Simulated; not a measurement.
Entries from a set of simulations; values are calculated unless marked as measured.

Lattice dynamics of LiTi (built on the sites of a database entry of TiAg). Symmetry: P4/nmm, No. 129, tetragonal system. The conventional cell has a = 2.793 Å, b = 2.793 Å, c = 9.267 Å, α = 90.00°, β = 90.00°, γ = 90.00°. Nearest to Ti lie 8 Ti at 2.72 to 2.79 Å. Nearest to Li lie 4 Li at 2.79 Å. Farther neighbours are not listed. The calculation used DFT PBEsol, scalar-relativistic, plane waves, PAW, with cutoff 420 eV, 16×16×6 k-mesh, 4×4×1 q-mesh, Methfessel-Paxton occupations, smearing width 0.2 eV in one of its runs. The space group (within 0.01 Å) is P4/nmm. The volume per atom is 18.1 Å³. The electronic character is no gap on this mesh, the highest optical mode at the zone centre (no LO-TO term) is 330 cm⁻¹ and the lowest optical zone-centre mode is 129 cm⁻¹. The lowest mode on the q mesh (acoustic modes at Γ apart) is 56.0 cm⁻¹ and the imaginary modes on the 4×4×1 q mesh are none. It took 2 runs, 8.5 min in all on 8 threads of Arm Neoverse N1, shared host (the runs of this entry). The structure is a minimum as far as tested: no mode is imaginary at the 6 irreducible wavevectors of the 4×4×1 mesh, and the softest away from the acoustic zeros lies at 56 cm⁻¹. The optical modes at Γ span 129 to 330 cm⁻¹. The structure was built from a prototype and need not be the compound's stable phase. The q mesh is too sparse to interpolate, so only the solved wavevectors are given. With no gap, or one that is small against the smearing, the frequencies hang on the k mesh and the smearing, most of all near Kohn anomalies. The starting cell was built on a prototype and not taken from a measurement, so the phase need not exist. These are harmonic frequencies at zero temperature: anharmonic shifts, linewidths and thermal expansion are left out.

```xyz
4
Lattice="2.7928 0.0000 0.0000 0.0000 2.7928 0.0000 0.0000 0.0000 9.2669" Properties=species:S:1:pos:R:3 pbc="T T T"
Ti    0.0000    1.3964    8.3301
Ti    1.3964    0.0000    0.9368
Li    0.0000    1.3964    3.4001
Li    1.3964    0.0000    5.8668
```

[Logs are printed without paths, hosts, clocks, repeated set-up lines and the standing remarks that a program may print on its own settings, such as how far it seeks lower states.]

[Hosts, paths, dates, database ids (printed as entryN), source tags and the programs' standing remarks are cut or masked in the printed files.]
